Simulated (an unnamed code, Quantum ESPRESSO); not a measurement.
# 1T-CoClI, 1 layer: simulated STM images, part 4 of 5

Wanted: constant-height and constant-current maps of 1T-CoClI, 1 layer.

Quantum ESPRESSO 7.5; plane-wave DFT, PBE, GBRV ultrasoft pseudopotentials; geometry and cross-check by the unnamed code with PAW datasets.

So far. Step 2 (Relaxation with the unnamed code): The relaxation lowers the energy by 127 meV an atom. Step 4 (Electrostatic potential): The vacuum slopes by 66 meV/Å, alike on both sides: the field of the images of an uncorrected polar slab, so these levels are no clean work functions.

**10. Cross-check with the unnamed code**

As a check, the same structure is run in the unnamed code.

Level of this step: plane-wave DFT, PBE, unnamed-code PAW (unnamed code).

Input file input.yaml:

```yaml
crystal:
  lattice:
    - [3.585201, 0.0, 0.0]
    - [-1.7926005, 3.1048751437, 0.0]
    - [0.0, 0.0, 18.4793226439]
  atoms:
    - { symbol: I, position: [0.6666666667, 0.3333333333, 0.4199315618] }
    - { symbol: Co, position: [0.0, 0.0, 0.5157632026], spin: 3.0 }
    - { symbol: Cl, position: [0.3333333333, 0.6666666667, 0.582987421] }
magnetization:
  spin_polarized: true
kpoints:
  mp_grid: { grid: [24, 24, 1] }
hamiltonian:
  xc: pbe
scf:
  occupations: { method: fermi_dirac, width: 0.05 }
  convergence: { dr2_threshold: 1.0e-08 }
output:
  band_densities:
    - { e_range: [-1.0, 0.0] }
    - { e_range: [0.0, 1.0] }
    - { e_range: [-0.3, 0.0] }
    - { e_range: [0.0, 2.2] }
  write_potential: true
  write_density: true
  volumetric_format: npy
```

Run with:

```bash
$ dft run input.yaml --threads 4 --pin off --max-ram 8192MiB --backend cpu --events-out ev --progress --plain --runs-dir out
```

Numbers of over 12 decimals in the logs are rounded to 6 here.

What it wrote:

```text
[...]
Crystal: 3 atoms, lattice volume = 205.704 Å³
Basis set: ecut = 420 eV, 3955 PW (Γ)
Bands: 27, of which v1, the nominal top of the filled ones, is band 21 counted from 1 (20 counted from 0)
Symmetry: 6 space group operations
[...]
k-points: 61 of 576 (time reversal used)
[...]
Starting moments: Σ|m| = 3 μB on 1 of 3 sites
[...]
SCF iter  22: F=-13719.142078 eV  HF=-13719.142078 eV  |F-HF|=2.00e-11  |Δ(HF+E_count)|=  3.75e-10  Δρ=3.29e-7 (↑5.42e-8 ↓3.29e-7)  dr2=7.08e-11  dr2_m=4.96e-11  M=2.640 μB ∫|m|=2.692 μB  ethr=1.36e-12  ⟨swp⟩=10.1  Hψ=15317  notcnv=0
SCF 1 converged in 22 iterations: F = -13719.142078 eV  dr2 = 7.08e-11
[...]
at 1 of the mixer's solves, the last at iteration 14, it left a direction of its history that read negative out of its fit and stepped the other way along it
[...]
SCF converged after 22 iterations
Magnetization: 2.6398 μB (21.8199 up, 19.1801 down)
Absolute magnetization: 2.6916 μB (∫|ρ↑−ρ↓|, with the PAW one-centre terms)
[...]
Per-site moments (μB) at R_I (Å): [(0.098929, 1.123686), (2.232402, 0.995806), (0.146164, 0.995806)]
Free energy (F): -13719.142078 eV
[...]
Internal energy: -13719.110012 eV  (E = F + TS)
E sigma→0 (E₀):  -13719.126045 eV
Entropy (-TS):   -0.032066 eV (-10.689 meV/atom)
Fermi energy:    -0.648229 eV
[...]
--- Band table (eV; the first three rows and the last of 122) ---
  k-point 0 ↑: bands = [... 17 lower, -2.8111, -2.0461, -2.0461, -0.1669, -0.1669, 2.8171, 4.0272, 4.5623, ... 2 higher]
  k-point 1 ↑: bands = [... 17 lower, -2.8017, -2.0599, -2.0392, -0.2910, -0.1921, 2.8745, 4.0676, 4.5888, ... 2 higher]
  k-point 2 ↑: bands = [... 17 lower, -2.7948, -2.0892, -2.0236, -0.6147, -0.2628, 3.0338, 4.1782, 4.6663, ... 2 higher]
  k-point 60 ↓: bands = [... 17 lower, -0.9389, -0.8684, -0.7116, 0.3660, 0.8769, 3.8628, 5.4736, 6.4186, ... 2 higher]
--- Band densities, each state counted as filled ---
  window                                       electrons  max residual (eV)  cut levels
  e_range: [-1, 0]                   1.357639 + 2.144097             4.2e-6           0
  e_range: [0, 1]                    0.170139 + 0.973958             1.9e-4           0
  e_range: [-0.3, 0]                 0.307292 + 1.048611             4.2e-6           0
  e_range: [0, 2.2]                  0.170139 + 2.901042             3.3e-4           0
```

It took 42 s on 4 threads of Arm Neoverse V1, shared host; peak memory 1.1 GiB; 2.7 min of CPU time.

Numbers from this step:

- free energy: -13719.1421 eV
- energy at zero smearing: -13719.1260 eV
- smearing term TS: 0.03207 eV
- Fermi energy: -0.6482 eV
- magnetization: 2.640 μB
- absolute magnetization: 2.692 μB
- site moments: 0.09893, 2.232, 0.1462 μB
- corrugation, -1 to 0 eV, current set at 2.5 Å: 0.5277 Å
- corrugation, -1 to 0 eV, current set at 3.5 Å: 0.2859 Å
- decay constant κ of the states from -1 to 0 eV (the density falls as exp(−2κz)): 1.438 Å⁻¹
- apparent barrier height (κ/0.512)², -1 to 0 eV: 7.875 eV
- corrugation, 0 to 1 eV, current set at 2.5 Å: 0.9197 Å
- corrugation, 0 to 1 eV, current set at 3.5 Å: 0.2947 Å
- decay constant κ of the states from 0 to 1 eV (the density falls as exp(−2κz)): 1.237 Å⁻¹

Tip height over the top atom over a1 and a2. Window -1 to 0 eV about the Fermi level; constant current, set by the mean density at 2.5 Å.

Values in Å, 12 rows by 16 columns, each cell a mean:
```
2.27 2.32 2.39 2.45 2.52 2.56 2.59 2.61 2.60 2.59 2.55 2.50 2.43 2.37 2.30 2.26
2.34 2.41 2.49 2.55 2.61 2.65 2.67 2.67 2.66 2.63 2.57 2.52 2.43 2.36 2.30 2.29
2.42 2.50 2.58 2.63 2.68 2.70 2.71 2.71 2.68 2.64 2.57 2.50 2.41 2.35 2.32 2.34
2.49 2.56 2.64 2.68 2.72 2.73 2.73 2.71 2.67 2.62 2.54 2.46 2.38 2.33 2.34 2.40
2.54 2.60 2.67 2.70 2.72 2.73 2.71 2.68 2.62 2.56 2.47 2.40 2.33 2.32 2.37 2.45
2.56 2.61 2.66 2.69 2.70 2.69 2.66 2.62 2.55 2.48 2.39 2.32 2.29 2.31 2.40 2.47
2.55 2.59 2.63 2.64 2.64 2.62 2.58 2.53 2.45 2.38 2.29 2.25 2.26 2.31 2.40 2.47
2.51 2.54 2.57 2.57 2.55 2.52 2.47 2.42 2.34 2.28 2.22 2.22 2.25 2.31 2.39 2.45
2.45 2.47 2.48 2.47 2.45 2.41 2.36 2.32 2.27 2.24 2.23 2.24 2.27 2.31 2.37 2.41
2.37 2.37 2.37 2.36 2.35 2.33 2.32 2.31 2.31 2.31 2.30 2.31 2.31 2.32 2.34 2.35
2.29 2.29 2.30 2.31 2.33 2.35 2.38 2.40 2.41 2.41 2.40 2.39 2.36 2.33 2.31 2.30
2.25 2.27 2.31 2.35 2.41 2.45 2.49 2.51 2.52 2.51 2.49 2.45 2.40 2.35 2.30 2.27
```
Columns: a1 from 0 to 0.958; rows upwards: a2 from 0 to 0.958.

Tip height over the top atom over a1 and a2. Window -1 to 0 eV about the Fermi level; constant current, set by the mean density at 3.5 Å.

Ten even steps from '0' (3.37 Å) to '9' (3.65 Å):
```
001223455666666554322100
012234566777776654322100
122345677888877654322111
223456788888887654322111
234567889999887654322112
345678899999887654321112
456788999999887654321123
456789999999876543221223
567889999998876533211233
567889999988765432111234
567889999887654321111234
567888888876543211011234
567788887765432110011234
566777776654321100011234
556666665543211000011234
455555554332110000011233
444444443321100000011233
333333332211000000011223
222222222111111111111222
222222111111111111111112
111111112222222222221111
000111122333333333221111
000112233344444433322110
000122344555555544322100
```
Columns: a1 from 0 to 0.958; rows upwards: a2 from 0 to 0.958.

Site moment by atom:

```tsv
atom	site moment (μB)
I1	0.10
Co2	2.23
Cl3	0.15
```

**11. SCF with pw.x, with ecutwfc = 26 and ecutrho = 130**

A sensitivity test on the input.

Level of this step: plane-wave DFT, PBE, GBRV ultrasoft pseudopotentials (Quantum ESPRESSO 7.5).

Input file scf.w0.in:

```
&control
  prefix = 'scf.w0'
  outdir = './out'
  pseudo_dir = './pseudo'
  calculation = 'scf'
  tprnfor = .true.
/
&system
  ibrav = 0
  nat = 3
  ntyp = 3
  ecutwfc = 26
  ecutrho = 130
  occupations = 'smearing'
  smearing = 'gaussian'
  degauss = 0.01
  nspin = 2
  starting_magnetization(2) = 0.5
/
&electrons
  conv_thr = 1e-07
  mixing_beta = 0.4
  electron_maxstep = 120
  mixing_mode = 'local-TF'
/
ATOMIC_SPECIES
  I   126.9045  i_pbe_v1.uspp.F.UPF
  Co  58.9332  co_pbe_v1.2.uspp.F.UPF
  Cl  35.4500  cl_pbe_v1.4.uspp.F.UPF
CELL_PARAMETERS angstrom
  3.58520100001537 0.00000000000000 0.00000000000000
  -1.79260050000769 3.10487514368669 0.00000000000000
  0.00000000000000 0.00000000000000 18.47932264390000
ATOMIC_POSITIONS crystal
  I   0.666666666667 0.333333333333 0.419931561794
  Co  0.000000000000 0.000000000000 0.515763202579
  Cl  0.333333333333 0.666666666667 0.582987421027
K_POINTS automatic
  12 12 1 0 0 0
```

Run with:

```bash
$ OMP_NUM_THREADS=1 mpirun -n 4 pw.x -nk 4 -in scf.w0.in > scf.w0.out
```

What it wrote:

```text
[banner, memory and clock lines left out]
Program PWSCF v.7.5 starts
[citation notice left out]

[...]
Message from routine setup:
[...]
bravais-lattice index     =            0
     lattice parameter (alat)  =       6.7750  a.u.
     unit-cell volume          =    1388.1625 (a.u.)^3
     number of atoms/cell      =            3
     number of atomic types    =            3
     number of electrons       =        31.00
     number of Kohn-Sham states=           20
     kinetic-energy cutoff     =      26.0000  Ry
     charge density cutoff     =     130.0000  Ry
     scf convergence threshold =      1.0E-07
     mixing beta               =       0.4000
     number of iterations used =            8  local-TF  mixing
     Exchange-correlation=  SLA  PW   PBX  PBC
                           (   1   4   3   4   0   0   0)

[...]
PseudoPot. # 1 for I  read from file:
     ./pseudo/i_pbe_v1.uspp.F.UPF
     Pseudo is Ultrasoft + core correction, Zval =  7.0
     Generated by new atomic code, or converted to UPF format
     Using radial grid of  893 points,  6 beta functions with:
                l(1) =   0
                l(2) =   0
                l(3) =   1
                l(4) =   1
                l(5) =   2
                l(6) =   2
     Q(r) pseudized with  8 coefficients,  rinner =    1.500   1.500   1.500
                                                       1.500   1.500

     PseudoPot. # 2 for Co read from file:
     ./pseudo/co_pbe_v1.2.uspp.F.UPF
     Pseudo is Ultrasoft + core correction, Zval = 17.0
     Generated by new atomic code, or converted to UPF format
     Using radial grid of  863 points,  6 beta functions with:
                l(1) =   0
                l(2) =   0
                l(3) =   1
                l(4) =   1
                l(5) =   2
                l(6) =   2
     Q(r) pseudized with  8 coefficients,  rinner =    1.200   1.200   1.200
                                                       1.200   1.200

     PseudoPot. # 3 for Cl read from file:
     ./pseudo/cl_pbe_v1.4.uspp.F.UPF
     Pseudo is Ultrasoft + core correction, Zval =  7.0
     Generated by new atomic code, or converted to UPF format
     Using radial grid of  909 points,  6 beta functions with:
                l(1) =   0
                l(2) =   0
                l(3) =   1
                l(4) =   1
                l(5) =   2
                l(6) =   2
     Q(r) pseudized with  8 coefficients,  rinner =    1.300   1.300   1.300
                                                       1.300   1.300

     atomic species   valence    mass     pseudopotential
     I                 7.00   126.90450     I ( 1.00)
     Co               17.00    58.93320     Co( 1.00)
     Cl                7.00    35.45000     Cl( 1.00)

     Starting magnetic structure
     atomic species   magnetization
     I               0.000
     Co              0.500
     Cl              0.000

      6 Sym. Ops. (no inversion) found

[...]
number of k points=    19  Gaussian smearing, width (Ry)=  0.0100
[...]
Dense  grid:    34855 G-vectors     FFT dimensions: (  25,  25, 128)

     Smooth grid:    24641 G-vectors     FFT dimensions: (  24,  24, 120)

     Check: negative core charge=   -0.000050
     Generating pointlists ...
     new r_m :   0.3134 (alat units)  2.1235 (a.u.) for type    1
     new r_m :   0.2778 (alat units)  1.8818 (a.u.) for type    2
     new r_m :   0.2778 (alat units)  1.8818 (a.u.) for type    3

     Initial potential from superposition of free atoms

     starting charge      29.9999, renormalised to      31.0000

     negative rho (up, down):  8.336E-03 8.054E-03
     Starting wfcs are   21 randomized atomic wfcs

     Self-consistent Calculation

     iteration #  1     ecut=    26.00 Ry     beta= 0.40
     Davidson diagonalization with overlap
     ethr =  1.00E-02,  avg # of iterations =  6.1

     negative rho (up, down):  1.507E-02 1.079E-02

     total energy              =    -396.53010408 Ry
     estimated scf accuracy    <       6.06490647 Ry

     total magnetization       =     4.89 Bohr mag/cell
     absolute magnetization    =     5.06 Bohr mag/cell

     iteration #  2     ecut=    26.00 Ry     beta= 0.40
[...]
negative rho (up, down):  1.237E-02 1.043E-02

[...]
total energy              =    -397.06645107 Ry
     estimated scf accuracy    <       0.78372219 Ry

     total magnetization       =     3.00 Bohr mag/cell
     absolute magnetization    =     3.27 Bohr mag/cell

     iteration #  3     ecut=    26.00 Ry     beta= 0.40
[...]
negative rho (up, down):  1.113E-02 1.040E-02

[...]
total energy              =    -397.18080499 Ry
     estimated scf accuracy    <       0.73948811 Ry

     total magnetization       =     2.33 Bohr mag/cell
     absolute magnetization    =     2.46 Bohr mag/cell

     iteration #  4     ecut=    26.00 Ry     beta= 0.40
[...]
negative rho (up, down):  7.807E-03 1.092E-02

[...]
total energy              =    -397.25049436 Ry
     estimated scf accuracy    <       0.24289967 Ry

     total magnetization       =     2.73 Bohr mag/cell
     absolute magnetization    =     2.82 Bohr mag/cell

     iteration #  5     ecut=    26.00 Ry     beta= 0.40
[...]
negative rho (up, down):  7.742E-03 1.036E-02

[...]
total energy              =    -397.26466051 Ry
     estimated scf accuracy    <       0.08006047 Ry

     total magnetization       =     2.39 Bohr mag/cell
     absolute magnetization    =     2.49 Bohr mag/cell

     iteration #  6     ecut=    26.00 Ry     beta= 0.40
[...]
negative rho (up, down):  8.156E-03 1.048E-02

[...]
total energy              =    -397.25862753 Ry
     estimated scf accuracy    <       0.07399735 Ry

     total magnetization       =     2.37 Bohr mag/cell
     absolute magnetization    =     2.47 Bohr mag/cell

[...]
iteration # 16     ecut=    26.00 Ry     beta= 0.40
[...]
negative rho (up, down):  7.932E-03 1.182E-02

[...]
total energy              =    -397.26031784 Ry
     estimated scf accuracy    <       0.00000461 Ry

     total magnetization       =     2.64 Bohr mag/cell
     absolute magnetization    =     2.70 Bohr mag/cell

     iteration # 17     ecut=    26.00 Ry     beta= 0.40
[...]
negative rho (up, down):  7.941E-03 1.188E-02

[...]
total energy              =    -397.26031775 Ry
     estimated scf accuracy    <       0.00000140 Ry

     total magnetization       =     2.64 Bohr mag/cell
     absolute magnetization    =     2.71 Bohr mag/cell

     iteration # 18     ecut=    26.00 Ry     beta= 0.40
[...]
negative rho (up, down):  7.942E-03 1.192E-02

[...]
total energy              =    -397.26031779 Ry
     estimated scf accuracy    <       0.00000029 Ry

     total magnetization       =     2.64 Bohr mag/cell
     absolute magnetization    =     2.71 Bohr mag/cell

     iteration # 19     ecut=    26.00 Ry     beta= 0.40
[...]
negative rho (up, down):  7.954E-03 1.194E-02

     Magnetic moment per site  (integrated on atomic sphere of radius R)
     atom   1 (R=0.313)  charge=  4.1093  magn=  0.1131
     atom   2 (R=0.278)  charge= 15.2260  magn=  2.2278
     atom   3 (R=0.278)  charge=  5.2754  magn=  0.1498

[...]
End of self-consistent calculation

 ------ SPIN UP ------------

          k = 0.0000 0.0000 0.0000 (  3165 PWs)   bands (ev):

   -98.0026 -61.2341 -61.0182 -61.0182 -17.1040 -15.0111  -6.6885  -5.4552
    -5.4552  -4.1763  -3.5668  -3.5668  -3.1698  -2.5598  -2.5598  -0.6771
    -0.6771   2.2301   3.0335   3.2226

          k = 0.0000 0.0962 0.0000 (  3155 PWs)   bands (ev):

   -98.0018 -61.2284 -61.0176 -61.0144 -17.0705 -14.9489  -6.6275  -5.5579
    -5.4473  -4.0841  -3.6621  -3.6015  -3.2632  -2.6172  -2.5636  -1.1218
    -0.7687   2.4107   3.1938   3.3275

[...]
the Fermi energy is    -1.1380 ev

!    total energy              =    -397.26031772 Ry
     estimated scf accuracy    <       0.00000003 Ry
     smearing contrib. (-TS)   =      -0.00447163 Ry
     internal energy E=F+TS    =    -397.25584609 Ry

     The total energy is F=E-TS. E is the sum of the following terms:
     one-electron contribution =   -1344.41100585 Ry
     hartree contribution      =     674.49694289 Ry
     xc contribution           =     -90.50591707 Ry
     ewald contribution        =     363.16413393 Ry

     total magnetization       =     2.64 Bohr mag/cell
     absolute magnetization    =     2.71 Bohr mag/cell

     convergence has been achieved in  19 iterations

     negative rho (up, down):  7.954E-03 1.194E-02

     Forces acting on atoms (cartesian axes, Ry/au):

     atom    1 type  1   force =     0.00000000   -0.00000000    0.00061997
     atom    2 type  2   force =     0.00000000   -0.00000000   -0.00202866
     atom    3 type  3   force =     0.00000000    0.00000000    0.00140869

     Total force =     0.002546     Total SCF correction =     0.000561
     SCF correction compared to forces is large: reduce conv_thr to get better values

[...]
```

The changed values were drawn from a wide range, not chosen for quality; the comparison shows what they did here together.

Beside the run it was changed from:

```tsv
quantity	this run	unchanged run	difference
free energy (eV)	-5405.002	-5407.881	2.9
SCF iterations	19	17
```

The free energy moves by +9.6e+02 meV an atom.

(Continued in part 5 of 5.)

[Logs are printed without paths, hosts, clocks, repeated set-up lines and the standing remarks that a program may print on its own settings, such as how far it seeks lower states.]

[Hosts, paths, dates, database ids (printed as entryN), source tags and the programs' standing remarks are cut or masked in the printed files.]

[Maps of the electrostatic potential energy from the unnamed code leave out the sawtooth potential of an applied field or a dipole correction, so their vacuum need not be flat; planar profiles and work functions include it.]
